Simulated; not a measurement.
# Scatterers in a linear Zn chain

Which defect blocks the current most, and in which spin?

Program: an electronic-structure code. Level of theory: DFT LDA, plane waves, PAW; relaxation of a chain's period, in the first sound run; inputs show where later runs differ. Results are calculated unless marked as measured.

Most raw output is cut from this account.

### Step 1. Set-up

The cell holds 1 atom: 1 Zn. Cell: a = 7.500 Å, b = 7.500 Å, c = 2.269 Å, α = 90.0°, β = 90.0°, γ = 90.0°. Vacuum lies along a and b. The structure's axis is c.

As a file:

```cif
data_structure
_symmetry_space_group_name_H-M 'P 1'
_symmetry_Int_Tables_number 1
_cell_length_a 7.5000
_cell_length_b 7.5000
_cell_length_c 2.2692
_cell_angle_alpha 90.000
_cell_angle_beta 90.000
_cell_angle_gamma 90.000
_cell_volume 127.64
loop_
_atom_site_label
_atom_site_type_symbol
_atom_site_fract_x
_atom_site_fract_y
_atom_site_fract_z
_atom_site_occupancy
Zn1 Zn 0.50000 0.50000 0.00000 1
```

### Step 2. Relaxation of atoms and period

Band widths follow the bond lengths, so the chain is relaxed first. The atoms and the third cell vector are free; the box across stays fixed as vacuum. Moments are seeded so that a magnetic state can form if it lies lower. A Fermi-Dirac smearing is set since the result may be a metal. The pressure printed is a third of the stress's trace over the whole box, vacuum included; only the stress along the axis is relaxed.

input.yaml

```yaml
crystal:
  lattice:
    - [7.5, 0.0, 0.0]
    - [0.0, 7.5, 0.0]
    - [0.0, 0.0, 2.2692]
  atoms:
    - { symbol: Zn, position: [0.5, 0.5, 0.0], spin: 0.5 }
magnetization:
  spin_polarized: true
kpoints:
  mp_grid: { grid: [1, 1, 36] }
scf:
  occupations: { method: fermi_dirac, width: 0.05 }
hamiltonian:
  xc: lda
relax:
  cell: { fix: [a, b, alpha, beta, gamma] }
  max_steps: 60
```

Started as:

```sh
$ dft run input.yaml --threads 4 --pin off --max-ram 8192MiB --backend cpu --events-out ev --progress --plain --runs-dir out
```

Wall time 5.4 s (4 threads of Intel Xeon Platinum 8488C (Sapphire Rapids), shared host); peak memory 0.44 GiB.

The steps of the relaxation:

```
step  energy less that of the first step (eV)  largest force component (eV/Å)  pressure (GPa)  volume (Å³)
   1                                   0.0000                          0.0000            0.83       127.64
   2                                  -0.0323                          0.0000            0.54       130.18
   3                                  -0.0651                          0.0000            0.14       135.09
   4                                  -0.0681                          0.0000           -0.12       138.70
   5                                  -0.0690                          0.0000           -0.05       137.60
  6*                                  -0.0695                          0.0000           -0.04       137.60
```

Relaxation steps marked * repeat the geometry before them on a plane-wave basis chosen anew for their cell, so energy and pressure can jump there.

```
cell as run  before  after  change
      c (Å)   2.269  2.446  +7.8 %
```

The relaxed structure:

```cif
data_structure
_symmetry_space_group_name_H-M 'P 1'
_symmetry_Int_Tables_number 1
_cell_length_a 7.5000
_cell_length_b 7.5000
_cell_length_c 2.4462
_cell_angle_alpha 90.000
_cell_angle_beta 90.000
_cell_angle_gamma 90.000
_cell_volume 137.60
loop_
_atom_site_label
_atom_site_type_symbol
_atom_site_fract_x
_atom_site_fract_y
_atom_site_fract_z
_atom_site_occupancy
Zn1 Zn 0.50000 0.50000 0.00000 1
```

Numbers from this step:

* energy at zero smearing: -3244.7930 eV
* cell length along the wire: 2.446 Å

The cell's length comes to 2.446 Å with no moment.

### Step 3. The wire at its relaxed period

This step: DFT LDA, plane waves, PAW; channels and complex bands of a perfect chain.

At the relaxed period the Bloch states of the perfect chain are found at each energy: those that move forward count the open channels, and those that decay describe how a disturbance dies away inside the wire itself. An energy step of 0.035 eV is under the 0.039 eV that the program asks for its thermal average at 300 K.

input.yaml

```yaml
crystal:
  lattice:
    - [7.5, 0.0, 0.0]
    - [0.0, 7.5, 0.0]
    - [0.0, 0.0, 2.4461959444]
  atoms:
    - { symbol: Zn, position: [0.5, 0.5, 0.0] }
kpoints:
  mp_grid: { grid: [1, 1, 33] }
scf:
  occupations: { method: fermi_dirac, width: 0.05 }
hamiltonian:
  xc: lda
output:
  transmission:
    e_range: [-2, 2]
    de: 0.035
    kmesh: [1, 1]
    reduced_basis: true
    leads: [[0, 0]]
```

It took 7 s on 4 threads; peak memory 0.53 GiB; 24 s of CPU time.

This step gave:

```
energy at zero smearing                                  : -3244.7886 eV
channels at the energy nearest the Fermi level, one spin : 1
conductance of the lead as this run defines it           : 1.099 G₀
band gap                                                 : 0 eV
```

The open channels of the lead, one spin by energy, zero at the Fermi level:

```
energy (eV)  open channels of the lead, one spin
      -2.00                                    1
      -1.90                                    1
      -1.79                                    1
      -1.69                                    1
      -1.58                                    1
      -1.48                                    1
      -1.37                                    1
      -1.23                                    1
      -1.12                                    1
      -1.02                                    1
      -0.92                                    1
      -0.81                                    1
      -0.70                                    1
      -0.60                                    1
      -0.49                                    1
      -0.39                                    1
      -0.28                                    1
      -0.18                                    1
      -0.07                                    1
      -0.01                                    1
       0.07                                    1
       0.17                                    2
       0.28                                    2
       0.38                                    2
       0.48                                    2
       0.59                                    2
       0.69                                    2
       0.80                                    2
       0.91                                    2
       1.01                                    2
       1.11                                    2
       1.22                                    2
       1.36                                    3
       1.47                                    3
       1.57                                    3
       1.68                                    3
       1.78                                    3
       1.89                                    3
       1.99                                    3
```

The slowest values at each energy, most degenerate partners merged, listed up to 1.5 1/Å. The Im kz of the slowest decaying states by energy, zero at the Fermi level:

```
energy (eV)  decay 1 (Å⁻¹)  decay 2 (Å⁻¹)  decay 3 (Å⁻¹)  decay 4 (Å⁻¹)
     -2.000          0.644           1.06           1.21           1.32
     -1.790          0.615           1.03           1.19           1.30
     -1.615          0.589           1.01           1.17           1.29
     -1.405          0.554          0.981           1.14           1.27
     -1.195          0.516          0.951           1.12           1.26
     -0.985          0.474          0.920           1.09           1.24
     -0.810          0.435          0.894           1.07           1.23
     -0.600          0.382          0.861           1.04           1.21
     -0.390          0.318          0.827           1.02           1.19
     -0.215          0.252          0.797          0.993           1.17
     -0.005          0.132          0.761          0.964           1.15
      0.205         0.0305          0.722          0.934           1.13
      0.415         0.0498          0.681          0.904           1.11
      0.590         0.0559          0.645          0.877           1.09
      0.800         0.0560          0.599          0.845           1.07
      1.010         0.0487          0.550          0.811           1.05
      1.185         0.0340          0.505          0.781           1.03
      1.395          0.445          0.744           1.00           1.03
      1.605          0.376          0.706          0.975          0.999
      1.815          0.291          0.665          0.949          0.970
```

By hand: the program gives 1.5138 × 10^14 S/m² over the cell's cross-section of 56.25 Å² = 5.625 × 10^-19 m², so one cell conducts 8.515 × 10^-5 S. Divided by G0 = 2e²/h = 7.748 × 10^-5 S this is 1.10 G0, a resistance of 11.7 kΩ.

At the computed energy nearest the Fermi level there are 1 channel a spin, and the thermal average gives 1.10 G₀.

### Step 4. Transmission between the leads, 14 atoms

This step: DFT LDA, plane waves, PAW; transmission of a junction in a chain.

System of this step: linear Zn chain, one atom moved sideways, not relaxed. The cell holds 14 atoms: 14 Zn. Its edges and angles: a = 7.500 Å, b = 7.500 Å, c = 34.247 Å, α = 90.0°, β = 90.0°, γ = 90.0°. Regions: held atoms, 8 atoms (8 Zn); free atoms, 6 atoms (6 Zn). Vacuum lies along a and b. The structure's axis is c.

The cell is now read as a scatterer between two semi-infinite leads, named by two sites one period apart. The scattering states in its self-consistent potential are matched to the leads' states at each energy. One point across is taken, as for a wire in vacuum.

input.yaml

```yaml
crystal:
  lattice:
    - [7.5, 0.0, 0.0]
    - [0.0, 7.5, 0.0]
    - [0.0, 0.0, 34.2467432221]
  atoms:
    - { symbol: Zn, position: [0.5, 0.5, 0.0] }
    - { symbol: Zn, position: [0.5, 0.5, 0.071428571] }
    - { symbol: Zn, position: [0.5, 0.5, 0.142857143] }
    - { symbol: Zn, position: [0.5, 0.5, 0.214285714] }
    - { symbol: Zn, position: [0.5, 0.5, 0.285714286] }
    - { symbol: Zn, position: [0.5, 0.5, 0.357142857] }
    - { symbol: Zn, position: [0.5, 0.5, 0.428571429] }
    - { symbol: Zn, position: [0.553333333, 0.5, 0.5] }
    - { symbol: Zn, position: [0.5, 0.5, 0.571428571] }
    - { symbol: Zn, position: [0.5, 0.5, 0.642857143] }
    - { symbol: Zn, position: [0.5, 0.5, 0.714285714] }
    - { symbol: Zn, position: [0.5, 0.5, 0.785714286] }
    - { symbol: Zn, position: [0.5, 0.5, 0.857142857] }
    - { symbol: Zn, position: [0.5, 0.5, 0.928571429] }
kpoints:
  mp_grid: { grid: [1, 1, 4] }
scf:
  occupations: { method: fermi_dirac, width: 0.05 }
hamiltonian:
  xc: lda
output:
  transmission:
    e_range: [-2, 2]
    de: 0.035
    kmesh: [1, 1]
    reduced_basis: true
    leads: [[13, 0]]
  dos: { projected: true, e_range: [-4, 3] }
  write_potential: true
  write_density: true
  volumetric_format: npy
  elf: true
```

Run time: 33 s. Hardware: 4 threads; peak memory 2.4 GiB; 2 min of CPU time.

Numbers from this step:

| Item | Value |
| --- | --- |
| energy at zero smearing | -45427.0260 eV |
| transmission at the energy nearest the Fermi level, one spin | 0.9828 |
| step of the lead's Hamiltonian | 1.3 meV |
| conductance of the junction | 1.049 G₀ |

Transmission, one spin against energy, zero at the Fermi level:

```
energy (eV)  transmission, one spin
     -2.000                   0.996
     -1.790                   0.995
     -1.615                   0.995
     -1.405                   0.994
     -1.195                   0.993
     -0.985                   0.992
     -0.810                   0.991
     -0.600                   0.990
     -0.390                   0.989
     -0.215                   0.987
     -0.005                   0.983
      0.100                    2.70
      0.205                    1.88
      0.415                    1.98
      0.590                    1.99
      0.800                    1.99
      1.010                    1.98
      1.185                    1.97
      1.395                    2.69
      1.605                    2.89
      1.815                    2.94
```

Table of open channels of the lead, one spin by energy, zero at the Fermi level:

```
energy (eV)  open channels of the lead, one spin
     -2.000                                    1
     -1.895                                    1
     -1.790                                    1
     -1.685                                    1
     -1.615                                    1
     -1.510                                    1
     -1.405                                    1
     -1.300                                    1
     -1.195                                    1
     -1.090                                    1
     -0.985                                    1
     -0.915                                    1
     -0.810                                    1
     -0.705                                    1
     -0.600                                    1
     -0.495                                    1
     -0.390                                    1
     -0.285                                    1
     -0.215                                    1
     -0.110                                    1
     -0.005                                    1
      0.100                                    3
      0.205                                    2
      0.310                                    2
      0.415                                    2
      0.485                                    2
      0.590                                    2
      0.695                                    2
      0.800                                    2
      0.905                                    2
      1.010                                    2
      1.115                                    2
      1.185                                    2
      1.290                                    2
      1.395                                    3
      1.500                                    3
      1.605                                    3
      1.710                                    3
      1.815                                    3
      1.885                                    3
```

Projected DOS an atom over height of the atomic layer and energy from the Fermi level. Layers: Zn Zn Zn Zn Zn Zn Zn Zn Zn Zn Zn Zn Zn Zn (hydrogen named only where alone); broadened by a Gaussian of 0.15 eV, since few k-points sample the long cell.

Ten even steps from '0' (0.005 states/eV) to '9' (0.307 states/eV), each cell a mean:
```
44444444444444
11111112111111
00000000000000
00000000000000
00000000000000
00000000000000
22211111111122
22222222222222
11223333333221
12344332334432
33333333333333
55323455543235
65335544455335
54444554554444
35764466644675
36754665664576
66566566656656
86587568657856
77677677767767
78778778778778
88888889888888
98989989899898
```
Columns: height of the atomic layer (Å) from 0 to 31.8; rows upwards: energy from the Fermi level (eV) from -3.98 to 1.47.

ELF in the ca plane at fractional y = 0.500, with atoms of Zn within 0.2 Å of it. It is the smooth field of the valence electrons, not physical close to the nuclei.

Values, 11 rows by 16 columns, each cell a mean:
```
0.01 0.00 0.00 0.00 0.00 0.00 0.00 0.00 0.00 0.00 0.00 0.00 0.00 0.00 0.00 0.00
0.09 0.02 0.02 0.03 0.04 0.03 0.02 0.03 0.03 0.03 0.03 0.03 0.03 0.03 0.03 0.03
0.30 0.14 0.13 0.16 0.18 0.18 0.14 0.17 0.15 0.17 0.17 0.15 0.17 0.15 0.17 0.16
0.45 0.24 0.33 0.28 0.31 0.38 0.24 0.39 0.26 0.33 0.34 0.25 0.40 0.25 0.36 0.31
0.39 0.12 0.36 0.19 0.22 0.35 0.13 0.39 0.16 0.28 0.30 0.15 0.40 0.13 0.34 0.24
0.35 0.01 0.32 0.11 0.14 0.30 0.02 0.36 0.06 0.20 0.23 0.05 0.36 0.03 0.27 0.16
0.38 0.18 0.42 0.24 0.25 0.37 0.19 0.42 0.21 0.31 0.33 0.20 0.42 0.19 0.36 0.28
0.29 0.27 0.39 0.28 0.26 0.32 0.25 0.35 0.25 0.30 0.31 0.25 0.35 0.24 0.32 0.29
0.10 0.15 0.16 0.11 0.09 0.11 0.11 0.12 0.10 0.11 0.11 0.10 0.12 0.10 0.11 0.11
0.01 0.03 0.03 0.02 0.01 0.01 0.02 0.02 0.01 0.01 0.02 0.02 0.02 0.01 0.02 0.02
0.00 0.00 0.00 0.00 0.00 0.00 0.00 0.00 0.00 0.00 0.00 0.00 0.00 0.00 0.00 0.00
```
Columns run along c (16.0 Å, from fractional 0.53 to 1.00 of the cell), rows up along a (7.5 Å). Atoms in or near the plane, at fractional coordinates: Zn at (0.57, 0.50), Zn at (0.64, 0.50), Zn at (0.71, 0.50), Zn at (0.79, 0.50), Zn at (0.86, 0.50), Zn at (0.93, 0.50).

Valence density in the ca plane at fractional y = 0.500, with atoms of Zn within 0.2 Å of it. It is the smooth field of the valence electrons, not physical close to the nuclei.

Values in e/Å³, 11 rows by 16 columns, each cell a mean:
```
 0  0  0  0  0  0  0  0  0  0  0  0  0  0  0  0
 0  0  0  0  0  0  0  0  0  0  0  0  0  0  0  0
 0  0  0  0  0  0  0  0  0  0  0  0  0  0  0  0
 0  0  0  0  0  0  0  0  0  0  0  0  0  0  0  0
 0  3  0  2  2  1  3  0  3  1  1  3  0  3  1  1
 1 16  1 10  8  1 16  1 13  4  3 14  1 15  2  6
 0  1  0  1  1  0  1  0  1  0  0  1  0  1  0  1
 0  0  0  0  0  0  0  0  0  0  0  0  0  0  0  0
 0  0  0  0  0  0  0  0  0  0  0  0  0  0  0  0
 0  0  0  0  0  0  0  0  0  0  0  0  0  0  0  0
 0  0  0  0  0  0  0  0  0  0  0  0  0  0  0  0
```
Columns run along c (16.0 Å, from fractional 0.53 to 1.00 of the cell), rows up along a (7.5 Å). Atoms in or near the plane, at fractional coordinates: Zn at (0.57, 0.50), Zn at (0.64, 0.50), Zn at (0.71, 0.50), Zn at (0.79, 0.50), Zn at (0.86, 0.50), Zn at (0.93, 0.50).

Electrostatic potential energy in the ca plane at fractional y = 0.500, with atoms of Zn within 0.2 Å of it. With pseudopotentials it is smooth inside the atoms' cores, unlike the true potential.

Ten even steps from '0' (-43 eV) to '9' (2 eV), each cell a mean:
```
99999999999999999999999999999999999999999999
99999999999999999999999999999999999999999999
99999999999999999999999999999999999999999999
99999999999999999999999999999999999999999999
99999999999999999999999999999999999999999999
99999999999999999999999999999999999999999999
99998999998999999899999989999989999998999999
99865789975579986568998657899755799865689986
88410278731148862015884102787311488620158841
87200058610017840003872000586100268400038720
98300168620027851004873001686200278510048830
99632489853368974237996324898533689742379963
99987899988889998789999878999878899987899998
99999999999999999999999999999999999999999999
99999999999999999999999999999999999999999999
99999999999999999999999999999999999999999999
99999999999999999999999999999999999999999999
99999999999999999999999999999999999999999999
99999999999999999999999999999999999999999999
99999999999999999999999999999999999999999999
```
Columns run along c (16.0 Å, from fractional 0.53 to 1.00 of the cell; values clipped at the 3rd and 97th percentile), rows up along a (7.5 Å). Atoms in or near the plane, at fractional coordinates: Zn at (0.57, 0.50), Zn at (0.64, 0.50), Zn at (0.71, 0.50), Zn at (0.79, 0.50), Zn at (0.86, 0.50), Zn at (0.93, 0.50).

By hand: the program gives 1.4444 × 10^14 S/m² over the cell's cross-section of 56.25 Å² = 5.625 × 10^-19 m², so one cell conducts 8.125 × 10^-5 S. Divided by G0 = 2e²/h = 7.748 × 10^-5 S this is 1.05 G0, a resistance of 12.3 kΩ.

The conductance is 1.05 G₀, with 1 channel a spin open in the lead. The lead's Hamiltonian steps by 1.3 meV, which the program lets pass, though it counts in the error estimate. The largest term of the program's error estimate is 20 %.

(Continued in part 2 of 3.)

[Logs are printed without paths, hosts, clocks, repeated set-up lines and the standing remarks that a program may print on its own settings, such as how far it seeks lower states.]

[Hosts, paths, dates, database ids (printed as entryN), source tags and the programs' standing remarks are cut or masked in the printed files.]
